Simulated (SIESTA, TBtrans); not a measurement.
# Green-function transport: 1 layer of LiF(001) between ordered CoFe, Fe at both faces (100) leads (relaxed at zero bias, lead layers held), part 2 of 2

Aim: how much does the transmission of 1 layer of LiF(001) between ordered CoFe, Fe at both faces (100) leads (relaxed at zero bias, lead layers held) hang on the level of theory, and what does each level cost? The current runs along the third cell vector; the first and last atoms are layers of the leads.

SIESTA 5.4.2 and TBtrans 5.4.2; PBE, numerical atomic orbitals (DZP), PseudoDojo norm-conserving files converted to PSML; other levels are named step by step (the session's first sound run).

So far, conductance (G₀): step 5 (T(E) at 0 V, case PBE, DZP, periodic) 0.103.

### 6. The junction at zero bias, case basis SZP

This step: PBE, numerical atomic orbitals (SZP), PseudoDojo norm-conserving files converted to PSML; periodic run of the junction (SIESTA 5.4.2).

Changed here: basis SZP. A smaller basis is cheaper as a rule and a larger one more complete; the conductance shows what that is worth. The electrode was run again at this level first.

Input file DEV.fdf:

```
SystemLabel DEV
NumberOfAtoms 19
NumberOfSpecies 4
%block ChemicalSpeciesLabel
  1 27 Co
  2 26 Fe
  3 9 F
  4 3 Li
%endblock ChemicalSpeciesLabel
LatticeConstant 1.0 Ang
%block LatticeVectors
  2.857000 0.000000 0.000000
  0.000000 2.857000 0.000000
  0.000000 0.000000 27.356000
%endblock LatticeVectors
AtomicCoordinatesFormat Ang
%block AtomicCoordinatesAndAtomicSpecies
  0.000000 0.000000 0.714250 1
  1.428500 1.428500 2.142750 2
  0.000000 0.000000 3.571250 1
  1.428500 1.428500 4.999750 2
  0.000000 0.000000 6.428250 1
  1.428500 1.428500 7.856750 2
  0.000000 0.000000 9.291886 1
  1.428500 1.428500 10.644975 2
  1.428500 1.428500 12.956727 3
  0.000000 0.000000 12.963228 4
  1.428500 1.428500 15.291372 2
  0.000000 -0.000000 16.640330 1
  1.428500 1.428500 18.080375 2
  0.000000 0.000000 19.499250 1
  1.428500 1.428500 20.927750 2
  0.000000 0.000000 22.356250 1
  1.428500 1.428500 23.784750 2
  0.000000 0.000000 25.213250 1
  1.428500 1.428500 26.641750 2
%endblock AtomicCoordinatesAndAtomicSpecies
%block DM.InitSpin
  1 1.80
  2 2.60
  3 1.80
  4 2.60
  5 1.80
  6 2.60
  7 1.80
  8 2.60
  11 2.60
  12 1.80
  13 2.60
  14 1.80
  15 2.60
  16 1.80
  17 2.60
  18 1.80
  19 2.60
%endblock DM.InitSpin
XC.Functional GGA
XC.Authors PBE
PAO.BasisSize SZP
PAO.EnergyShift 0.01 Ry
PAO.SplitNorm 0.15
Mesh.Cutoff 300 Ry
ElectronicTemperature 300 K
Spin polarized
MaxSCFIterations 200
SCF.MustConverge true
SCF.DM.Tolerance 0.0001
SCF.H.Tolerance 0.001 eV
SCF.Mixer.Method Pulay
SCF.Mixer.Weight 0.05
SCF.Mixer.History 10
WriteMullikenPop 1
PAO.Polarization.NonPerturbative true
%block kgrid.MonkhorstPack
  10 0 0 0.0
  0 10 0 0.0
  0 0 2 0.0
%endblock kgrid.MonkhorstPack
%block TS.Elecs
  Left
  Right
%endblock TS.Elecs
%block TS.Elec.Left
  HS ELEC.TSHS
  DM-init bulk
  chemical-potential Left
  semi-inf-direction -A3
  electrode-position 1
  bulk true
  Eta 0.0001 eV
  Out-of-core true
  tbt.Out-of-core false
%endblock TS.Elec.Left
%block TS.Elec.Right
  HS ELEC.TSHS
  DM-init bulk
  chemical-potential Right
  semi-inf-direction +A3
  electrode-position end -1
  bulk true
  Eta 0.0001 eV
  Out-of-core true
  tbt.Out-of-core false
%endblock TS.Elec.Right
%block TS.ChemPots
  Left
  Right
%endblock TS.ChemPots
%block TS.ChemPot.Left
  mu V/2
  contour.eq
    begin
      C-Left
      T-Left
    end
%endblock TS.ChemPot.Left
%block TS.Contour.C-Left
  part circle
  from -120.0 eV + V/2 to -10 kT + V/2
  points 40
  method g-legendre
%endblock TS.Contour.C-Left
%block TS.Contour.T-Left
  part tail
  from prev to inf
  points 10
  method g-fermi
%endblock TS.Contour.T-Left
%block TS.ChemPot.Right
  mu -V/2
  contour.eq
    begin
      C-Right
      T-Right
    end
%endblock TS.ChemPot.Right
%block TS.Contour.C-Right
  part circle
  from -120.0 eV - V/2 to -10 kT - V/2
  points 40
  method g-legendre
%endblock TS.Contour.C-Right
%block TS.Contour.T-Right
  part tail
  from prev to inf
  points 10
  method g-fermi
%endblock TS.Contour.T-Right
TS.Elecs.Neglect.Principal true
TS.Contours.Eq.Pole 2.5 eV
%block TS.Contours.nEq
  neq
%endblock TS.Contours.nEq
%block TS.Contour.nEq.neq
  part line
  from -|V|/2 - 5 kT to |V|/2 + 5 kT
  delta 0.02 eV
  method mid-rule
%endblock TS.Contour.nEq.neq
Diag.ParallelOverK true
SaveElectrostaticPotential true
DM.UseSaveDM true
SolutionMethod diagon
TS.HS.Save true
```

On the command line:

```
$ OMP_NUM_THREADS=1 mpirun -n 4 siesta DEV.fdf > szp.scf0.out
```

The job ended after 2.8 min (4 MPI ranks of Arm Neoverse V1, shared host; peak memory 0.97 GiB).

This step gave:

* free energy: -64852.0021 eV
* Fermi energy: -3.463 eV
* orbitals: 235

Mulliken moment by atom:

```tsv
atom	Mulliken moment (μB)
Co1	1.78
Fe2	2.95
Co3	1.78
Fe4	2.96
Co5	1.77
Fe6	2.93
Co7	1.74
Fe8	3.17
F9	0.04
Li10	-0.05
Fe11	3.18
Co12	1.74
Fe13	2.93
Co14	1.77
Fe15	2.95
Co16	1.78
Fe17	2.95
Co18	1.78
Fe19	2.94
```

The largest force on an atom between the electrode layers is 0.41 eV/Å.

### 7. T(E) at 0 V, case basis SZP

This step: PBE, numerical atomic orbitals (SZP), PseudoDojo norm-conserving files converted to PSML; Hamiltonian of the periodic cell between leads' self-energies (TBtrans 5.4.2).

Input file TBT.fdf:

```
TS.Voltage 0 eV
TBT.HS DEV.TSHS
%block TBT.k
  18 0 0 0.0
  0 18 0 0.0
  0 0 1 0.0
%endblock TBT.k
%block TBT.Contour.line
  from -1.02 eV to 1.02 eV
  delta 0.04 eV
  method mid-rule
%endblock TBT.Contour.line
TBT.T.Bulk true
TBT.DOS.Gf true
TBT.T.Eig 0
TBT.Elecs.Eta 0.0001 eV
%include DEV.fdf
```

On the command line:

```
$ OMP_NUM_THREADS=1 mpirun -n 4 tbtrans TBT.fdf > szp.tbt0.out
```

Wall time 3.7 min (4 MPI ranks); peak memory 0.26 GiB.

Numbers from this step:

```
transmission of spin up   : 0.1521
transmission of spin down : 0.03063
open channels, spin up    : 1.219
open channels, spin down  : 0.6681
conductance               : 0.09647 G₀
conductance per area      : 9.16e13 S/m²
```

Each spin. Transmission against energy, zero at the Fermi level:

```tsv
energy (eV)	up	down
-1.000	0.0889	0.0339
-0.960	0.0958	0.0304
-0.880	0.100	0.00641
-0.840	0.134	0.00538
-0.800	0.123	0.00257
-0.720	0.167	4.1e-5
-0.680	0.158	2.6e-5
-0.640	0.145	0.00254
-0.600	0.158	9.3e-4
-0.560	0.148	5.7e-4
-0.520	0.163	0.00220
-0.440	0.160	8.3e-4
-0.400	0.152	6.1e-4
-0.360	0.147	4.8e-4
-0.280	0.162	0.00150
-0.240	0.160	0.00222
-0.200	0.173	0.0123
-0.120	0.149	0.0333
-0.080	0.148	0.0406
-0.040	0.156	0.0369
0.000	0.152	0.0306
0.040	0.150	0.0379
0.080	0.150	0.101
0.120	0.160	0.0877
0.200	0.149	0.0891
0.240	0.148	0.101
0.280	0.148	0.0986
0.360	0.153	0.124
0.400	0.130	0.125
0.440	0.134	0.149
0.520	0.139	0.165
0.560	0.131	0.175
0.640	0.131	0.211
0.680	0.130	0.257
0.720	0.130	0.209
0.800	0.133	0.277
0.840	0.134	0.230
0.880	0.134	0.291
0.960	0.126	0.364
1.000	0.126	0.397
```

The conductance is 0.0965 G0, 6.4 % under that of the case PBE, DZP, periodic. Per area that is a resistance of 0.0109 Ω µm².

### 8. The ladder of levels

This step: transmission of one junction over levels of basis, functional and code, with cost (SIESTA post-processed).

The levels are set side by side. They share one geometry, unless a row names other leads, so they differ by the settings that each row names.

Times from shared hosts. Ladder, by row:

```tsv
level	program	T at E_F, sum over listed spins	conductance (G0)	r.m.s. of T(E) from the first row	core-minutes, all zero-bias steps
PBE, DZP, periodic	TBtrans	0.1903	0.1031	0	80.09
basis SZP	TBtrans	0.1828	0.09647	0.02843	28.14
```

1e-10 stands for smaller values and for energies where a level's lead has no channel. Transmission against energy, zero at the Fermi level:

```tsv
energy (eV)	PBE, DZP, periodic	basis SZP
-1.000	0.173	0.123
-0.960	0.175	0.126
-0.880	0.145	0.107
-0.840	0.160	0.140
-0.800	0.164	0.126
-0.720	0.185	0.168
-0.680	0.176	0.158
-0.640	0.177	0.148
-0.560	0.167	0.148
-0.520	0.155	0.165
-0.440	0.150	0.161
-0.400	0.162	0.152
-0.360	0.152	0.147
-0.280	0.150	0.163
-0.240	0.144	0.162
-0.200	0.143	0.185
-0.120	0.188	0.183
-0.080	0.205	0.188
-0.040	0.222	0.193
0.000	0.190	0.183
0.040	0.205	0.188
0.080	0.234	0.251
0.120	0.249	0.247
0.200	0.238	0.238
0.240	0.247	0.249
0.280	0.240	0.246
0.360	0.266	0.277
0.400	0.287	0.255
0.440	0.283	0.284
0.520	0.310	0.305
0.560	0.312	0.306
0.600	0.393	0.285
0.640	0.391	0.342
0.680	0.354	0.387
0.720	0.364	0.339
0.800	0.445	0.410
0.840	0.414	0.364
0.880	0.457	0.426
0.960	0.505	0.490
1.000	0.514	0.522
```

### 9. Results

| Item | Value |
| --- | --- |
| conductance, PBE, DZP, periodic | 0.103 G₀ |
| conductance, basis SZP | 0.0965 G₀ |
| largest force component left on a free atom in the relaxation shown, at its settings | 0.0995 eV/Å |

In words: The conductance is 0.103 G0 by PBE, DZP, periodic and spans 0.0965 (basis SZP) to 0.103 G0 (PBE, DZP, periodic) over the 2 levels of the ladder counted here; side tests aren't counted. So the choice hardly matters here. In the case PBE, DZP, periodic the junction passes 11 % of what the lead's channels allow. Its spin polarisation (up − down)/(up + down) at the Fermi level is 61 %, and it runs from 31 to 61 % within 0.08 eV. Among rungs that give a conductance the cost spans 28 to 80 core-minutes on shared hosts, where costs within about 30 % count as alike and the number of cycles enters too; among the ladder's rungs the cheapest within 10 % of the conductance by PBE, DZP, periodic is basis SZP, a match at the Fermi level that need not hold over the whole curve. In the case basis SZP T(E), summed over spins, doesn't run one way near the Fermi level; it lies from 0.18 to 0.25 within 0.08 eV. The transverse mesh and the energy step were not refined, so the conductance is not shown to be converged. The barrier is strained to the lead's lattice, with one termination and registry; semilocal functionals give it too small a gap. Of the session's 8 records, 1 is not shown: repeated electrode runs and relaxations, cycles of the same form as earlier ones, some side tests of settings, or summaries that rest on unsound runs.

[Logs are printed without paths, hosts, clocks, repeated set-up lines and the standing remarks that a program may print on its own settings, such as how far it seeks lower states.]

[Hosts, paths, dates, database ids (printed as entryN), source tags and the programs' standing remarks are cut or masked in the printed files.]
